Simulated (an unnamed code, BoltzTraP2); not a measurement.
**CdPbO2 (invented, alpha-NaFeO2 type): band edges, effective masses and transport**

How do electrons and holes move in CdPbO2 (invented, alpha-NaFeO2 type)? Find the band edges, their curvature and the transport coefficients against doping.

Method: DFT PBEsol, scalar-relativistic, plane waves, PAW, in the unnamed code.

### 1. The structure

It takes space group R-3m (No. 166, trigonal). Conventional cell: a = 3.493 Å, b = 3.493 Å, c = 17.113 Å, α = 90.00°, β = 90.00°, γ = 120.00°. Nearest to Cd lie 6 O at 2.47 Å. Pb has 6 O at 2.47 Å nearest. Nearest to O lie 3 Cd at 2.47 Å and 3 Pb at 2.47 Å. Farther neighbours and most contacts between anions are not listed.

### 2. A first look on a coarse mesh

A coarse mesh with broad smearing shows cheaply whether there is a gap and how far the cell is from rest. The later settings follow from it.

input.yaml

```yaml
crystal:
  lattice:
    - [1.746554, 1.008373, 5.704221]
    - [-1.746554, 1.008373, 5.704221]
    - [0.0, -2.016747, 5.704221]
  atoms:
    - { symbol: Cd, position: [1.0, 0.0, 0.0] }
    - { symbol: Pb, position: [0.5, 0.5, 0.5] }
    - { symbol: O, position: [0.25, 0.25, 0.25] }
    - { symbol: O, position: [0.75, 0.75, 0.75] }
kpoints:
  mp_grid: { grid: [6, 6, 6] }
hamiltonian:
  xc: pbesol
scf:
  occupations: { method: gaussian, width: 0.1 }
output:
  forces: true
  stress: true
  eigenvalues: true
```

Command:

```console
$ dft run input.yaml --threads 2 --pin off --max-ram 5120MiB --backend cpu --events-out ev --progress --plain --runs-dir out
```

Numbers of over 12 decimals in the logs are rounded to 6 here.

Output:

```text
basis.fft_grid_basis auto: the FFT boxes are laid along the combinations [[1, 0, -1], [0, 1, -1], [0, 0, 1]] of the cell's own vectors, 3.493, 3.493 and 6.050 Å long. The dense box has 24×24×45 points. Along the cell's own vectors, as sized, it would have 45×45×45, 3.52 times as many. Of the 12 symmetry operations that the crystal satisfies within crystal.symmetry.tolerance (time reversal apart; of a slab, those that [...]
Engine: dft, x86_64-unknown-linux-gnu
Pseudopotentials: kind: paw
Pseudopotential: Cd, paw, valence charge 20, recommended cutoff 420 eV (normal), Cd.paw
Pseudopotential: Pb, paw, valence charge 14, recommended cutoff 420 eV (normal), Pb.paw
Pseudopotential: O, paw, valence charge 6, recommended cutoff 420 eV (normal), O.paw
Functional definition: PBEsol
  exchange = pbesol_x
  correlation = pbesol_c
Crystal: 4 atoms, lattice volume = 60.277 Å³
Basis set: ecut = 420 eV, 1189 PW (Γ), FFT grids on a1−a3, a2−a3, a3, exchange–correlation on 48×48×90 points (8 copies of the dense FFT grid, shifted against one another)
Bands: 28, of which v1, the nominal top of the filled ones, is band 23 counted from 1 (22 counted from 0)
Symmetry: 12 space group operations
Space group: R-3m (ITA 166), of the structure as read, at distance tolerance 3.9e-5 Å
k-points: 32 of 216
Non-local potential: Cd, projectors of the file, l = 0: 3, l = 1: 2, l = 2: 2, l = 3: 1
Non-local potential: Pb, projectors of the file, l = 0: 2, l = 1: 2, l = 2: 2, l = 3: 2
Non-local potential: O, projectors of the file, l = 0: 2, l = 1: 2, l = 2: 1
PAW form: soft (Blöchl's): semilocal exchange-correlation on the pseudo side does not see the compensation charge
PAW frozen core: Cd, regenerated for the run's functional, and the local potential with it (the file was generated under x = pbe(κ = 0.804, μ = 0.219515), c = pbe(β = 0.066725))
PAW frozen core: Pb, regenerated for the run's functional, and the local potential with it (the file was generated under x = pbe(κ = 0.804, μ = 0.219515), c = pbe(β = 0.066725))
PAW frozen core: O, regenerated for the run's functional, and the local potential with it (the file was generated under x = pbe(κ = 0.804, μ = 0.219515), c = pbe(β = 0.066725))
PAW one-centre angular grid: Cd, 590 points (default); XC on 64 Gauss nodes
PAW one-centre angular grid: Pb, 590 points (default); XC on 64 Gauss nodes
PAW one-centre angular grid: O, 110 points (default); XC on 64 Gauss nodes
Initial density: superposition of atomic densities (neutral atoms: chi_scale 0, normalization atom), corrected by the library's trained network
Initial wavefunctions: pseudopotential atomic-orbital guess
Functional: x = pbesol(κ = 0.804, μ = 0.123457), c = pbesol(β = 0.046)
SCF iter   1: F=—  HF=-21059.217889 eV  |F-HF|=—  |Δ(HF+E_count)|=         —  Δρ=1.50e-2  dr2=1.14e-1  ethr=1.77e-3  ⟨swp⟩=6.0  Hψ=3572  notcnv=0
preconditioner: auto → Resta (q_TF=auto, 2.608 Å⁻¹)  ε∞=5.2  [insulator: Δε(μ)=0.351 eV  Ē_g=14.373 eV  σ=0.100 eV  W_gap=0.92  n_scr=22 (ndim 8)  ℏωp=29.5 eV  f_vac=0.000  D(μ)=0.26/eV (n_scr^D=0)  ε∞_Penn≈5.2]
SCF iter   2: F=—  HF=-21059.197259 eV  |F-HF|=—  |Δ(HF+E_count)|=   2.06e-2  Δρ=5.71e-3  dr2=1.93e-2  ethr=2.47e-4  ⟨swp⟩=2.0  Hψ=1251  notcnv=0  defer=9
SCF iter   3: F=—  HF=-21059.193349 eV  |F-HF|=—  |Δ(HF+E_count)|=   3.91e-3  Δρ=8.06e-4  dr2=3.57e-4  ethr=4.20e-5  ⟨swp⟩=2.0  Hψ=1030  notcnv=0  defer=9
SCF iter   4: F=—  HF=-21059.193280 eV  |F-HF|=—  |Δ(HF+E_count)|=   6.88e-5  Δρ=2.27e-4  dr2=4.01e-5  ethr=7.76e-7  ⟨swp⟩=2.9  Hψ=1610  notcnv=0  defer=9
SCF iter   5: F=—  HF=-21059.193261 eV  |F-HF|=—  |Δ(HF+E_count)|=   1.93e-5  Δρ=6.23e-5  dr2=1.70e-6  ethr=8.72e-8  ⟨swp⟩=2.0  Hψ=1234  notcnv=0  defer=9
SCF iter   6: F=-21059.193260 eV  HF=-21059.193260 eV  |F-HF|=3.18e-8  |Δ(HF+E_count)|=   1.24e-7  Δρ=1.22e-5  dr2=7.18e-8  ethr=2.17e-10  ⟨swp⟩=8.3  Hψ=4798  notcnv=0
SCF 1 converged in 6 iterations: F = -21059.193260 eV  dr2 = 7.18e-8
  greatest PAW one-centre occupation: 1.000 electrons in one spin orbital (limit 2), on the Cd atom at site 0 (counted from 0), in its partial waves of l = 0
SCF converged after 6 iterations
Free energy (F): -21059.193260 eV
Harris-Foulkes:  -21059.193260 eV  (|F-HF|=3.18e-8)
Internal energy: -21059.191939 eV  (E = F + TS)
E sigma→0 (E₀):  -21059.192600 eV
Entropy (-TS):   -0.001321 eV (-0.330 meV/atom)
Fermi energy:    12.033612 eV
--- Per-component energies (eV) ---
  E_band       = -386.870836
  E_kinetic    = 1140.394704
  E_local      = -4544.634371  (includes V_loc(G=0)·N_el)
  E_nonlocal   = 487.741915
  E_hartree    = 2007.120197
  E_xc         = -540.975032
  E_vxc        = -541.525078  (∫ρ·V_xc dr)
  E_paw        = -14572.026536  (= ΣΔE_a)
  E_vpaw       = -943.082999  (= ΣTr[D̂ρ^β])
  E_aug_tail   = 0.004722  (compensation charges beyond the density's cutoff)
  E_ewald      = -5037.292190
  E_core_change = 0.474652  (= ΣΔE_core)
  E_smearing   = -0.001321  (= −TS)
  E_closure    = -0.000000  (closes the sum)
  Σ components = -21059.193260   (vs F -21059.193260, Δ=0.00e0)
--- Forces (eV/Å), atoms counted from 1 ---
  atom   1  Cd     0.00000000    -0.00000000     0.00000000
  atom   2  Pb    -0.00000000    -0.00000000    -0.00000000
  atom   3  O      0.00000000    -0.00000004     1.52497717
  atom   4  O     -0.00000000     0.00000004    -1.52497717
  max |Σ_I F_I| component: 9.73e-30 eV/Å
--- Stress (GPa, compression-positive) ---
        2.078750      -0.000000       0.000000
       -0.000000       2.078750       0.000000
        0.000000       0.000000       1.571279
  P = ⅓ Tr σ = 1.9096 GPa (19.096 kbar)
--- Band table (eV; the first three rows and the last of 32) ---
  k-point 0: bands = [... 19 lower, 9.4166, 9.4166, 10.2143, 10.2143, 13.1523, 15.2511, 19.0114, 19.0114, ... 1 higher]
  k-point 1: bands = [... 19 lower, 9.3846, 9.4436, 9.9753, 10.7267, 14.3886, 14.5614, 17.9714, 19.1384, ... 1 higher]
  k-point 2: bands = [... 19 lower, 9.2893, 9.3388, 9.5354, 11.6570, 13.9874, 16.0944, 16.8491, 18.5371, ... 1 higher]
  k-point 31: bands = [... 19 lower, 9.7450, 9.8637, 9.8637, 11.0577, 11.9121, 18.0768, 18.5441, 19.7073, ... 1 higher]
```

Wall time 0.55 s (2 threads of AMD EPYC 9R45, shared host); peak memory 0.43 GiB; 0.99 s of CPU time.

Numbers from this step:

* free energy: -21059.1933 eV
* energy at zero smearing: -21059.1926 eV
* smearing term TS: 0.001321 eV
* pressure: 1.910 GPa
* energy per atom: -5264.7981 eV
* volume per atom: 15.07 Å³
* gap on the ground-state mesh: 0 eV

Force by atom:

| atom | x (eV/Å) | y (eV/Å) | z (eV/Å) | size |
| --- | --- | --- | --- | --- |
| Cd1 | 0.00 | 0.00 | 0.00 | 0.00 |
| Pb2 | 0.00 | 0.00 | 0.00 | 0.00 |
| O3 | 0.00 | 0.00 | 1.52 | 1.52 |
| O4 | 0.00 | 0.00 | -1.52 | 1.52 |

The cell starts compressed (1.9 GPa), and the mesh shows no gap.

### 3. Rough relaxation

The start is far from rest, so a rough relaxation on the coarse mesh comes first.

input.yaml: that of step 2 with these lines changed.

```diff
@@ -20 +20,6 @@
   eigenvalues: true
+relax:
+  adjacent_minimum: "off"
+  f_tol: 0.05
+  max_steps: 80
+  cell: { stress_tol: 0.5 }
```

Output:

```text
[...]
Crystal: 4 atoms, lattice volume = 60.277 Å³
Basis set: ecut = 420 eV, 1189 PW (Γ), FFT grids on a1−a3, a2−a3, a3, exchange–correlation on 48×48×90 points (8 copies of the dense FFT grid, shifted against one another)
Bands: 28, of which v1, the nominal top of the filled ones, is band 23 counted from 1 (22 counted from 0)
Symmetry: 12 space group operations
[...]
k-points: 32 of 216
[...]
SCF iter   1: F=—  HF=-21059.217889 eV  |F-HF|=—  |Δ(HF+E_count)|=         —  Δρ=1.50e-2  dr2=1.14e-1  ethr=1.77e-3  ⟨swp⟩=6.0  Hψ=3572  notcnv=0
[...]
SCF iter   6: F=-21059.193260 eV  HF=-21059.193260 eV  |F-HF|=3.18e-8  |Δ(HF+E_count)|=   1.24e-7  Δρ=1.22e-5  dr2=7.18e-8  ethr=2.17e-10  ⟨swp⟩=8.3  Hψ=4794  notcnv=0
SCF 1 converged in 6 iterations: F = -21059.193260 eV  dr2 = 7.18e-8
[...]
relax step   1: F+E_penalty+E_count = -21059.19326039 eV  Δ(F+E_penalty+E_count) = +0.000e0 eV  max|allowed force component| = 1.525e0 eV/Å  Δτ_max = 0.0000 Å  P = +1.910 GPa  Ω = 60.277 Å³  (6 SCF iters, dr2 threshold 1.00e-7 eV, accepted)
Crystal: 4 atoms, lattice volume = 61.547 Å³
Basis set: ecut = 420 eV, 1219 PW (Γ), FFT grids on a1−a3, a2−a3, a3, exchange–correlation on 48×48×90 points (8 copies of the dense FFT grid, shifted against one another)
[...]
iter 1 solved again at ethr=1.00e-4 eV; its pass at ethr=3.10e-3 eV (dr2=4.61e-2 eV) is discarded
[...]
SCF iter   6: F=-21059.425291 eV  HF=-21059.425291 eV  |F-HF|=3.85e-9  |Δ(HF+E_count)|=   8.50e-8  Δρ=4.44e-6  dr2=1.20e-8  ethr=5.46e-10  ⟨swp⟩=3.6  Hψ=3857  notcnv=0
SCF 2 converged in 6 iterations: F = -21059.425291 eV  dr2 = 1.20e-8
relax step   2: F+E_penalty+E_count = -21059.42529061 eV  Δ(F+E_penalty+E_count) = -2.320e-1 eV  max|allowed force component| = 2.721e-1 eV/Å  Δτ_max = 0.1950 Å  P = -2.971 GPa  Ω = 61.547 Å³  energy of the carried Pulay correction = -3.425e-3 eV  (6 SCF iters, dr2 threshold 4.00e-7 eV, accepted)
Crystal: 4 atoms, lattice volume = 59.840 Å³
Basis set: ecut = 420 eV, 1141 PW (Γ), FFT grids on a1−a3, a2−a3, a3, exchange–correlation on 48×48×90 points (8 copies of the dense FFT grid, shifted against one another)
[...]
SCF iter   6: F=-21059.451193 eV  HF=-21059.451193 eV  |F-HF|=2.30e-9  |Δ(HF+E_count)|=   9.01e-8  Δρ=2.57e-6  dr2=2.21e-9  ethr=2.27e-10  ⟨swp⟩=3.2  Hψ=3607  notcnv=0
SCF 3 converged in 6 iterations: F = -21059.451193 eV  dr2 = 2.21e-9
relax step   3: F+E_penalty+E_count = -21059.45119327 eV  Δ(F+E_penalty+E_count) = -2.590e-2 eV  max|allowed force component| = 5.733e-2 eV/Å  Δτ_max = 0.0216 Å  P = +0.463 GPa  Ω = 59.840 Å³  energy of the carried Pulay correction = +1.194e-3 eV  (6 SCF iters, dr2 threshold 4.00e-7 eV, accepted)
[...]
relax step   4: F+E_penalty+E_count = -21059.45127009 eV  Δ(F+E_penalty+E_count) = -7.683e-5 eV  max|allowed force component| = 1.098e-2 eV/Å  Δτ_max = 0.0080 Å  P = -0.047 GPa  Ω = 60.103 Å³  energy of the carried Pulay correction = +4.745e-4 eV  (6 SCF iters, dr2 threshold 4.00e-7 eV, accepted)
[...]
SCF iter   7: F=-21059.450830 eV  HF=-21059.450830 eV  |F-HF|=7.28e-12  |Δ(HF+E_count)|=  3.64e-12  Δρ=1.10e-9  dr2=4.63e-16  ethr=1.00e-12  ⟨swp⟩=1.9  Hψ=2499  notcnv=0
SCF 5 converged in 7 iterations: F = -21059.450830 eV  dr2 = 4.63e-16
relax step   5: F+E_penalty+E_count = -21059.45083004 eV  Δ(F+E_penalty+E_count) = +4.401e-4 eV  max|allowed force component| = 1.094e-2 eV/Å  Δτ_max = 0.0000 Å  P = -0.047 GPa  Ω = 60.103 Å³  stress off target by 5.53e-2 GPa  SCF on the basis re-selected at this cell (its energy is not comparable with the rows above)  (7 SCF iters)
basis re-selected at this cell: Δ(F+E_penalty+E_count) = +4.401e-4 eV, ΔP = -0.000 GPa vs the last step (what re-selecting the basis moved, of the pressure what is left beyond the Pulay correction that the steps carried, after the strain that the cell walked since its last selection, with what the two solves' SCF thresholds leave and, on support functions, any second-order correction that the steps lacked; it is no m [...]
SCF converged after 7 iterations
Free energy (F): -21059.450830 eV
[...]
Internal energy: -21059.450693 eV  (E = F + TS)
E sigma→0 (E₀):  -21059.450761 eV
Entropy (-TS):   -0.000137 eV (-0.034 meV/atom)
Fermi energy:    11.820787 eV
[...]
--- Forces (eV/Å), atoms counted from 1 ---
  atom   1  Cd     0.00000000     0.00000000     0.00000000
  atom   2  Pb     0.00000000     0.00000000    -0.00000000
  atom   3  O     -0.00000000    -0.00000000     0.01094154
  atom   4  O      0.00000000     0.00000000    -0.01094154
  max |Σ_I F_I| component: 1.85e-17 eV/Å
--- Stress (GPa, compression-positive) ---
       -0.055262      -0.000000       0.000000
       -0.000000      -0.055262      -0.000000
        0.000000      -0.000000      -0.029865
  P = ⅓ Tr σ = -0.0468 GPa (-0.468 kbar)
--- Band table (eV; the first three rows and the last of 32) ---
  k-point 0: bands = [... 19 lower, 9.6135, 9.6135, 10.5631, 10.5631, 13.3936, 15.7281, 18.8704, 18.8704, ... 1 higher]
  k-point 1: bands = [... 19 lower, 9.5707, 9.6162, 10.3327, 10.7650, 14.4955, 15.1080, 17.5848, 18.7502, ... 1 higher]
  k-point 2: bands = [... 19 lower, 9.3681, 9.4546, 9.9803, 11.3560, 14.1547, 15.9957, 16.6830, 18.2506, ... 1 higher]
  k-point 31: bands = [... 19 lower, 9.8229, 10.3296, 10.3296, 11.2823, 11.9450, 18.2097, 19.0392, 19.4844, ... 1 higher]
--- Relaxed structure (4 steps of the walk, 4 accepted, 1 SCFs on fresh bases) ---
  F+E_penalty+E_count = -21059.45083004 eV   max|allowed force component| = 1.094e-2 eV/Å   (the final SCF, on the basis selected at the relaxed cell)
  cell:  # Å, volume = 60.1030 Å³
    - [1.743567, 1.006648, 5.707273]
    - [-1.743567, 1.006648, 5.707273]
    - [0, -2.013297, 5.707273]
  atoms:
    - { symbol: Cd, position: [1.0, 0.0, 0.0] }
    - { symbol: Pb, position: [0.500000, 0.500000, 0.500000] }
    - { symbol: O, position: [0.259666, 0.259666, 0.259666] }
    - { symbol: O, position: [0.740334, 0.740334, 0.740334] }
```

It took 2.7 s on 2 threads; peak memory 0.45 GiB; 5.1 s of CPU time.

Relaxation path:

| step | energy less that of the first step (eV) | largest force component (eV/Å) | pressure (GPa) | volume (Å³) |
| --- | --- | --- | --- | --- |
| 1 | 0.0000 | 1.5250 | 1.91 | 60.28 |
| 2 | -0.2320 | 0.2721 | -2.97 | 61.55 |
| 3 | -0.2579 | 0.0573 | 0.46 | 59.84 |
| 4 | -0.2580 | 0.0110 | -0.05 | 60.10 |
| 5* | -0.2576 | 0.0109 | -0.05 | 60.10 |

Relaxation steps marked * repeat the geometry before them on a plane-wave basis chosen anew for their cell, so energy and pressure can jump there.

The run keeps the 12 symmetry operations that it works with, so distortions that break them were not tested.

| conventional cell, symmetrised | before | after | change |
| --- | --- | --- | --- |
| a (Å) | 3.493 | 3.487 | -0.2 % |
| b (Å) | 3.493 | 3.487 | -0.2 % |
| c (Å) | 17.113 | 17.122 | +0.1 % |
| volume (Å³/atom) | 15.07 | 15.03 | -0.3 % |

The atoms that moved most (Å, as changes of fractional coordinates times the final cell):

| atom | dx | dy | dz | length |
| --- | --- | --- | --- | --- |
| O4 | 0.000 | 0.000 | -0.165 | 0.165 |
| O3 | 0.000 | 0.000 | 0.165 | 0.165 |

Numbers from this step:

- free energy: -21059.4508 eV
- energy at zero smearing: -21059.4508 eV
- pressure: -0.04680 GPa
- energy per atom: -5264.8627 eV
- volume per atom: 15.03 Å³
- VBM k: 0, 0.1667, -0.3333
- CBM k: -0.5, -0.5, -0.5
- gap on the ground-state mesh: 0.3212 eV
- direct gap on the ground-state mesh: 0.6627 eV

The relaxation ends with a largest force component of 0.011 eV/Å and a pressure of -0.05 GPa.

### 4. Relaxing the structure

Gaps and masses hang on the geometry, which is therefore relaxed at this level first.

input.yaml

```yaml
crystal:
  lattice:
    - [1.7435665477, 1.0066484489, 5.7072732865]
    - [-1.7435665477, 1.0066484489, 5.7072732865]
    - [0.0, -2.0132973981, 5.7072731983]
  atoms:
    - { symbol: Cd, position: [1.0, 0.0, 0.0] }
    - { symbol: Pb, position: [0.5, 0.5, 0.5] }
    - { symbol: O, position: [0.2596660197, 0.2596660197, 0.2596660197] }
    - { symbol: O, position: [0.7403339803, 0.7403339803, 0.7403339803] }
kpoints:
  mp_grid: { grid: [12, 12, 12] }
hamiltonian:
  xc: pbesol
scf:
  occupations: { method: gaussian, width: 0.02 }
output:
  forces: true
  stress: true
  eigenvalues: true
relax:
  adjacent_minimum: "off"
  f_tol: 0.005
  max_steps: 80
  cell: { stress_tol: 0.05 }
```

Output:

```text
[...]
Crystal: 4 atoms, lattice volume = 60.103 Å³
Basis set: ecut = 420 eV, 1159 PW (Γ), FFT grids on a1−a3, a2−a3, a3, exchange–correlation on 48×48×90 points (8 copies of the dense FFT grid, shifted against one another)
Bands: 28, of which v1, the nominal top of the filled ones, is band 23 counted from 1 (22 counted from 0)
Symmetry: 12 space group operations
[...]
cell:  # Å, volume = 60.0764 Å³
    - [1.742901, 1.006264, 5.709107]
    - [-1.742901, 1.006264, 5.709107]
    - [0, -2.012529, 5.709107]
  atoms:
    - { symbol: Cd, position: [1.0, 5.551115123125783e-17, -5.551115123125783e-17] }
    - { symbol: Pb, position: [0.500000, 0.500000, 0.5] }
    - { symbol: O, position: [0.259770, 0.259770, 0.259770] }
    - { symbol: O, position: [0.740230, 0.740230, 0.740230] }
[key lines of the parts left out:]
SCF converged after 7 iterations
Free energy (F): -21059.452830 eV
Fermi energy:    11.868858 eV
P = ⅓ Tr σ = -0.0154 GPa (-0.154 kbar)
```

The job ended after 7 s (2 threads; peak memory 0.62 GiB).

Little changed from the start: no atom moved by 0.005 Å and no cell edge by 0.1 %.

Numbers from this step:

| Quantity | Value |
| --- | --- |
| free energy | -21059.4528 eV |
| pressure | -0.01539 GPa |
| energy per atom | -5264.8632 eV |
| volume per atom | 15.02 Å³ |
| VBM k | 0, 0.25, -0.25 |
| gap on the ground-state mesh | 0.1734 eV |
| direct gap on the ground-state mesh | 0.6636 eV |

### 5. Tight relaxation

The runs that follow take small differences, which need a base closer to rest than an ordinary relaxation gives.

input.yaml

```yaml
crystal:
  lattice:
    - [1.7429007506, 1.0062640507, 5.7091069385]
    - [-1.7429007506, 1.0062640507, 5.7091069385]
    - [0.0, -2.0125286018, 5.7091068503]
  atoms:
    - { symbol: Cd, position: [1.0, 0.0, 0.0] }
    - { symbol: Pb, position: [0.5, 0.5, 0.5] }
    - { symbol: O, position: [0.2597695373, 0.2597695373, 0.2597695373] }
    - { symbol: O, position: [0.7402304627, 0.7402304627, 0.7402304627] }
kpoints:
  mp_grid: { grid: [12, 12, 12] }
hamiltonian:
  xc: pbesol
scf:
  occupations: { method: gaussian, width: 0.01 }
output:
  forces: true
  stress: true
  eigenvalues: true
relax:
  adjacent_minimum: "off"
  f_tol: 0.001
  max_steps: 60
  cell: { stress_tol: 0.01 }
```

Output:

```text
[...]
Crystal: 4 atoms, lattice volume = 60.076 Å³
Basis set: ecut = 420 eV, 1159 PW (Γ), FFT grids on a1−a3, a2−a3, a3, exchange–correlation on 48×48×90 points (8 copies of the dense FFT grid, shifted against one another)
Bands: 28, of which v1, the nominal top of the filled ones, is band 23 counted from 1 (22 counted from 0)
Symmetry: 12 space group operations
[...]
--- Relaxed structure (3 steps of the walk, 2 accepted, 1 SCFs on fresh bases) ---
[...]
cell:  # Å, volume = 60.0721 Å³
    - [1.742972, 1.006305, 5.708227]
    - [-1.742972, 1.006305, 5.708227]
    - [0, -2.012611, 5.708226]
  atoms:
    - { symbol: Cd, position: [1.000000, 0.0, 0.0] }
    - { symbol: Pb, position: [0.500000, 0.500000, 0.5] }
    - { symbol: O, position: [0.259743, 0.259743, 0.259743] }
    - { symbol: O, position: [0.740257, 0.740257, 0.740257] }
[key lines of the parts left out:]
SCF converged after 8 iterations
Free energy (F): -21059.452827 eV
Fermi energy:    11.869148 eV
P = ⅓ Tr σ = -0.0039 GPa (-0.039 kbar)
```

Run time: 9.4 s. Hardware: 2 threads; peak memory 0.62 GiB.

Little changed from the start: no atom moved by 0.005 Å and no cell edge by 0.1 %.

Numbers from this step:

```
pressure                     : -0.003915 GPa
gap on the ground-state mesh : 0.1723 eV
```

Between step 4 and this run (smearing width 0.01 eV and other force threshold) the value for the gap on the ground-state mesh moves from 0.173 eV to 0.172 eV.

(Continued in part 2 of 3.)

[Launcher and loader lines and one remark on files are left out of these logs.]

[Logs are printed without paths, hosts, clocks, repeated set-up lines and the standing remarks that a program may print on its own settings, such as how far it seeks lower states.]

[Hosts, paths, dates, database ids (printed as entryN), source tags and the programs' standing remarks are cut or masked in the printed files.]
